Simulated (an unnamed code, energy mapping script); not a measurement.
# Spin model of MnI2 in the CdI2 structure from collinear orders, part 3 of 3

Wanted: the magnetic order of MnI2 in the CdI2 structure, its couplings and an estimate of its ordering temperature, by PBEsol+U (4.4 eV).

PBEsol with U = 4.4 eV on Mn d, ortho-atomic projectors; plane waves, U on orthogonalised atomic orbitals unless named otherwise, collinear spin, no spin–orbit coupling.

So far. Step 9 (Order 6: uncompensated ++−, cell C of 9 atoms): The run ends ferrimagnetic, 2.40 meV a magnetic atom above the parallel order of its cell. Step 10 (Run 7 (parallel; cell D, 6 atoms)): The run ends ferromagnetic. For each magnetic atom its energy differs from the parallel run of the first cell by -0.34 meV, an error that one common reference would have brought in.

## Step 11: Compensated +− start in cell D (6 atoms)

This order reverses 4 of the 6 neighbours at 4.15 Å, 2 of the 2 neighbours at 6.80 Å and 4 of the 6 neighbours at 7.19 Å, counted for an average magnetic atom.

File input.yaml:

```yaml
crystal:
  lattice:
    - [-4.149875062, 0.0, 0.0]
    - [0.0, 7.187794452, 0.0]
    - [2.074937531, -3.593897226, -6.801329471]
  atoms:
    - { symbol: Mn, position: [0.0, 0.0, 0.0], spin: 4.5 }
    - { symbol: Mn, position: [0.5, 0.5, 0.0], spin: -4.5 }
    - { symbol: I, position: [0.876043791, 0.209377124, 0.752087581] }
    - { symbol: I, position: [0.376043791, 0.709377124, 0.752087581] }
    - { symbol: I, position: [0.123956209, 0.790622876, 0.247912419] }
    - { symbol: I, position: [0.623956209, 0.290622876, 0.247912419] }
magnetization:
  spin_polarized: true
kpoints:
  mp_grid: { grid: [7, 4, 7] }
hamiltonian:
  xc: pbesol
  hubbard:
    sites:
      - { species: Mn, l: d, u_eff: 4.4 }
      - { site: 0, l: d, u_eff: 4.4, starting_ns: [{ spin: up, occupation_matrix: mn1_major }, { spin: down, occupation_matrix: mn1_minor }] }
      - { site: 1, l: d, u_eff: 4.4, starting_ns: [{ spin: up, occupation_matrix: mn1_minor }, { spin: down, occupation_matrix: mn1_major }] }
    projectors: ortho-atomic
    occupation_matrices:
      mn1_major:
        matrix:
          - [0.999, 0.0, 0.0, 0.0, 0.0]
          - [0.0, 0.998, 0.0, 0.0, -0.001]
          - [0.0, 0.0, 0.998, -0.001, 0.0]
          - [0.0, 0.0, -0.001, 0.998, 0.0]
          - [0.0, -0.001, 0.0, 0.0, 0.998]
      mn1_minor:
        matrix:
          - [0.017, 0.0, 0.0, 0.0, 0.0]
          - [0.0, 0.075, 0.0, 0.0, 0.041]
          - [0.0, 0.0, 0.075, 0.041, 0.0]
          - [0.0, 0.0, 0.041, 0.046, 0.0]
          - [0.0, 0.041, 0.0, 0.0, 0.046]
scf:
  occupations: { method: fermi_dirac, width: 0.03 }
output:
  eigenvalues: true
```

The run is started by

```bash
dft run input.yaml --threads 4 --pin off --max-ram 8192MiB --backend cpu --events-out ev --progress --plain --runs-dir out
```

Numbers of over 12 decimals in the logs are rounded to 6 here.

The program printed:

```text
[...]
Crystal: 6 atoms, lattice volume = 202.873 Å³
Basis set: ecut = 420 eV, 3985 PW (Γ)
Bands: 65, of which v1, the nominal top of the filled ones, is band 49 counted from 1 (48 counted from 0)
Symmetry: 4 space group operations
[...]
k-points: 60 of 196
[...]
Starting moments: Σ|m| = 9 μB on 2 of 6 sites
[...]
k-point 0 ↑: bands = [... 45 lower, 5.7444, 5.8207, 5.8323, 5.8707, 8.8892, 9.2657, 9.7532, 9.8236, ... 12 higher]
  k-point 1 ↑: bands = [... 45 lower, 5.7105, 5.7107, 5.8731, 5.9028, 8.9509, 9.2635, 9.7650, 9.8334, ... 12 higher]
  k-point 2 ↑: bands = [... 45 lower, 5.6539, 5.6593, 5.9228, 5.9634, 9.0418, 9.2778, 9.7802, 9.8200, ... 12 higher]
  k-point 59 ↓: bands = [... 45 lower, 4.9222, 5.0248, 5.4389, 5.8248, 8.7468, 9.5098, 9.6399, 9.7525, ... 12 higher]
Occupation matrices written to <dir>
[key lines of the parts left out:]
SCF converged after 12 iterations
Magnetization: 0.0000 μB (49.0000 up, 49.0000 down)
Free energy (F): -37467.209102 eV
Fermi energy:    7.420416 eV
```

Run time: 13 s. Hardware: 4 threads of Arm Neoverse V2, shared host; peak memory 1.4 GiB.

The run ends antiferromagnetic, 2.63 meV a magnetic atom above the parallel order of its cell.

## Step 12: Run 9 (parallel; cell E, 9 atoms)

The parallel order again, as the reference for this cell.

File input.yaml:

```yaml
crystal:
  lattice:
    - [4.149875062, 0.0, 0.0]
    - [-2.074937531, 3.593897226, 0.0]
    - [0.0, 0.0, 20.403988413]
  atoms:
    - { symbol: Mn, position: [0.0, 0.0, 0.0], spin: 4.5 }
    - { symbol: Mn, position: [0.0, 0.0, 0.333333333], spin: 4.5 }
    - { symbol: Mn, position: [0.0, 0.0, 0.666666667], spin: 4.5 }
    - { symbol: I, position: [0.333333333, 0.666666667, 0.082637473] }
    - { symbol: I, position: [0.333333333, 0.666666667, 0.415970806] }
    - { symbol: I, position: [0.333333333, 0.666666667, 0.74930414] }
    - { symbol: I, position: [0.666666667, 0.333333333, 0.25069586] }
    - { symbol: I, position: [0.666666667, 0.333333333, 0.584029194] }
    - { symbol: I, position: [0.666666667, 0.333333333, 0.917362527] }
magnetization:
  spin_polarized: true
kpoints:
  mp_grid: { grid: [7, 7, 2] }
hamiltonian:
  xc: pbesol
  hubbard:
    sites:
      - { species: Mn, l: d, u_eff: 4.4 }
      - { site: 0, l: d, u_eff: 4.4, starting_ns: [{ spin: up, occupation_matrix: mn1_major }, { spin: down, occupation_matrix: mn1_minor }] }
      - { site: 1, l: d, u_eff: 4.4, starting_ns: [{ spin: up, occupation_matrix: mn1_major }, { spin: down, occupation_matrix: mn1_minor }] }
      - { site: 2, l: d, u_eff: 4.4, starting_ns: [{ spin: up, occupation_matrix: mn1_major }, { spin: down, occupation_matrix: mn1_minor }] }
    projectors: ortho-atomic
    occupation_matrices:
      mn1_major:
        matrix:
          - [0.999, 0.0, 0.0, 0.0, 0.0]
          - [0.0, 0.998, 0.0, 0.0, -0.001]
          - [0.0, 0.0, 0.998, -0.001, 0.0]
          - [0.0, 0.0, -0.001, 0.998, 0.0]
          - [0.0, -0.001, 0.0, 0.0, 0.998]
      mn1_minor:
        matrix:
          - [0.017, 0.0, 0.0, 0.0, 0.0]
          - [0.0, 0.075, 0.0, 0.0, 0.041]
          - [0.0, 0.0, 0.075, 0.041, 0.0]
          - [0.0, 0.0, 0.041, 0.046, 0.0]
          - [0.0, 0.041, 0.0, 0.0, 0.046]
scf:
  occupations: { method: fermi_dirac, width: 0.03 }
output:
  eigenvalues: true
```

The program printed:

```text
[...]
Crystal: 9 atoms, lattice volume = 304.310 Å³
Basis set: ecut = 420 eV, 5883 PW (Γ)
Bands: 97, of which v1, the nominal top of the filled ones, is band 74 counted from 1 (73 counted from 0)
Symmetry: 36 space group operations
[...]
k-points: 16 of 98
[...]
Starting moments: Σ|m| = 13.5 μB on 3 of 9 sites
[...]
k-point 0 ↑: bands = [... 70 lower, 5.5942, 5.5942, 5.6959, 5.6959, 5.7943, 6.0436, 6.0436, 6.1656, ... 19 higher]
  k-point 1 ↑: bands = [... 70 lower, 5.5687, 5.6557, 5.6557, 5.6557, 5.6557, 6.0905, 6.0905, 6.0905, ... 19 higher]
  k-point 2 ↑: bands = [... 70 lower, 5.1494, 5.3165, 5.3400, 5.3456, 5.4584, 5.5548, 5.6032, 5.9204, ... 19 higher]
  k-point 15 ↓: bands = [... 70 lower, 9.6313, 9.7032, 9.7710, 9.8022, 9.8022, 9.9041, 9.9041, 9.9680, ... 19 higher]
Occupation matrices written to <dir>
[key lines of the parts left out:]
SCF converged after 12 iterations
Magnetization: 15.0000 μB (81.0000 up, 66.0000 down)
Free energy (F): -56200.820942 eV
Fermi energy:    7.570040 eV
```

It took 15 s on 4 threads; peak memory 1.4 GiB.

The run ends ferromagnetic. For each magnetic atom its energy differs from the parallel run of the first cell by -0.14 meV, an error that one common reference would have brought in.

## Step 13: Order 10: uncompensated ++−, cell E of 9 atoms

This order reverses 0 of the 6 neighbours at 4.15 Å, 1.33 of the 2 neighbours at 6.80 Å and 0 of the 6 neighbours at 7.19 Å, counted for an average magnetic atom.

input.yaml: that of step 12 with these lines changed.

```diff
@@ -8,3 +8,3 @@
     - { symbol: Mn, position: [0.0, 0.0, 0.333333333], spin: 4.5 }
-    - { symbol: Mn, position: [0.0, 0.0, 0.666666667], spin: 4.5 }
+    - { symbol: Mn, position: [0.0, 0.0, 0.666666667], spin: -4.5 }
     - { symbol: I, position: [0.333333333, 0.666666667, 0.082637473] }
@@ -26,3 +26,3 @@
       - { site: 1, l: d, u_eff: 4.4, starting_ns: [{ spin: up, occupation_matrix: mn1_major }, { spin: down, occupation_matrix: mn1_minor }] }
-      - { site: 2, l: d, u_eff: 4.4, starting_ns: [{ spin: up, occupation_matrix: mn1_major }, { spin: down, occupation_matrix: mn1_minor }] }
+      - { site: 2, l: d, u_eff: 4.4, starting_ns: [{ spin: up, occupation_matrix: mn1_minor }, { spin: down, occupation_matrix: mn1_major }] }
     projectors: ortho-atomic
```

The program printed:

```text
[...]
Crystal: 9 atoms, lattice volume = 304.310 Å³
Basis set: ecut = 420 eV, 5883 PW (Γ)
Bands: 97, of which v1, the nominal top of the filled ones, is band 74 counted from 1 (73 counted from 0)
Symmetry: 12 space group operations
[...]
k-points: 16 of 98
[...]
Starting moments: Σ|m| = 13.5 μB on 3 of 9 sites
[...]
k-point 0 ↑: bands = [... 70 lower, 5.7459, 5.8200, 6.0865, 6.0865, 6.1667, 6.1667, 9.2312, 9.4508, ... 19 higher]
  k-point 1 ↑: bands = [... 70 lower, 5.7283, 5.7283, 6.0924, 6.0924, 6.1630, 6.1630, 9.4205, 9.4410, ... 19 higher]
  k-point 2 ↑: bands = [... 70 lower, 5.4239, 5.5567, 5.5877, 5.8782, 6.0330, 6.1327, 9.3721, 9.6149, ... 19 higher]
  k-point 15 ↓: bands = [... 70 lower, 5.5969, 9.5586, 9.5793, 9.6369, 9.7125, 9.7263, 9.7386, 9.8014, ... 19 higher]
Occupation matrices written to <dir>
[key lines of the parts left out:]
SCF converged after 12 iterations
Magnetization: 5.0000 μB (76.0000 up, 71.0000 down)
Free energy (F): -56200.822420 eV
Fermi energy:    7.569161 eV
```

Wall time 16 s (4 threads); peak memory 1.4 GiB; 61 s of CPU time.

The run ends ferrimagnetic, 0.49 meV a magnetic atom below the parallel order of its cell.

## Step 14: The fit

Each energy difference is a sum of couplings weighted by the pairs that the order reverses. A few near shells are fitted to the differences by least squares. Energies are those extrapolated to zero occupation width, not the free energies F.

The orders that converged (zero: parallel moments in the same cell):

```
                      order  atoms  energy (meV a magnetic atom)  moments (μB)  moments kept as typed  opposed neighbours at 4.15, 6.80, 7.19 Å
         parallel in cell A      6                          0.00          4.65                    yes                                   0, 0, 0
   compensated +− in cell A      6                          2.50          4.64                    yes                                   4, 0, 4
         parallel in cell B      6                          0.00          4.65                    yes                                   0, 0, 0
   compensated +− in cell B      6                         -0.73          4.65                    yes                                   0, 2, 0
         parallel in cell C      9                          0.00          4.65                    yes                                   0, 0, 0
uncompensated ++− in cell C      9                          2.40  4.64 to 4.65                    yes                                   4, 0, 0
         parallel in cell D      6                          0.00          4.65                    yes                                   0, 0, 0
   compensated +− in cell D      6                          2.63          4.64                    yes                                   4, 2, 4
         parallel in cell E      9                          0.00          4.65                    yes                                   0, 0, 0
uncompensated ++− in cell E      9                         -0.49          4.65                    yes                                0, 1.33, 0
```

The Heisenberg fit (each pair counts twice, positive J is ferromagnetic):

```csv
pair,distance (Å),neighbours,J (meV)
Mn–Mn,4.15,6,0.354
Mn–Mn,6.80,2,-0.0212
Mn–Mn,7.19,6,0.0118
Mn–Mn,7.97,12,-0.0269
```

These orders cannot tell some unfitted shells from fitted ones: the value at 4.15 Å holds J(4.15) + J(8.30) and the value at 7.19 Å holds J(7.19) − J(8.30); other unfitted shells add to the values wholly or in part. No temperature is drawn.

The script's first fit left out a shell that the energies need; these couplings were computed anew from the same energies.

## Step 15: Results

```json
{
  "lowest order tried": "compensated +− in cell B",
  "largest fitted value (a combination of shells), Mn–Mn at 4.15 Å": "0.354 meV"
}
```

What this shows: Of the orders tried, MnI2 in the CdI2 structure prefers the order “compensated +− in cell B” under PBEsol+U (4.4 eV), with 0 of 6 neighbours at 4.15 Å, 2 of 2 neighbours at 6.80 Å and 0 of 6 neighbours at 7.19 Å opposed. The margin is only 0.73 meV a magnetic atom, within reach of the numerical errors of such runs. The next opposed order lies only 0.24 meV higher, so the two are not resolved. The largest fitted value is 0.35 meV, at 4.15 Å. It is a combination of shells that these orders cannot split, so neither its size nor its sign can be laid on that pair alone. The orders also reverse pairs at 8.30 Å, which are not fitted, so the fitted values hold their part too. The 5 differences hold only 4 independent equations for a pair model, so the fit of 4 couplings has none to spare and its small miss tests the pair form alone. In the fitted orders moments change by up to 0.37 % against the parallel run of the same cell, so their size stays put. With a near shell that the orders cannot separate, no temperature is given. The cell was built from a prototype and relaxed; a distortion that needs a larger cell, or another structure that the compound may prefer, is not captured.

[Logs and program files are shortened in this print: banners, set-up blocks, solver, clock and traceback lines can be left out without a mark of their own.]

[Logs are printed without paths, hosts, clocks, repeated set-up lines and the standing remarks that a program may print on its own settings, such as how far it seeks lower states.]

[Hosts, paths, dates, database ids (printed as entryN), source tags and the programs' standing remarks are cut or masked in the printed files.]

[Where a cell is said to come from a database of computed structures, the database is the Materials Project.]
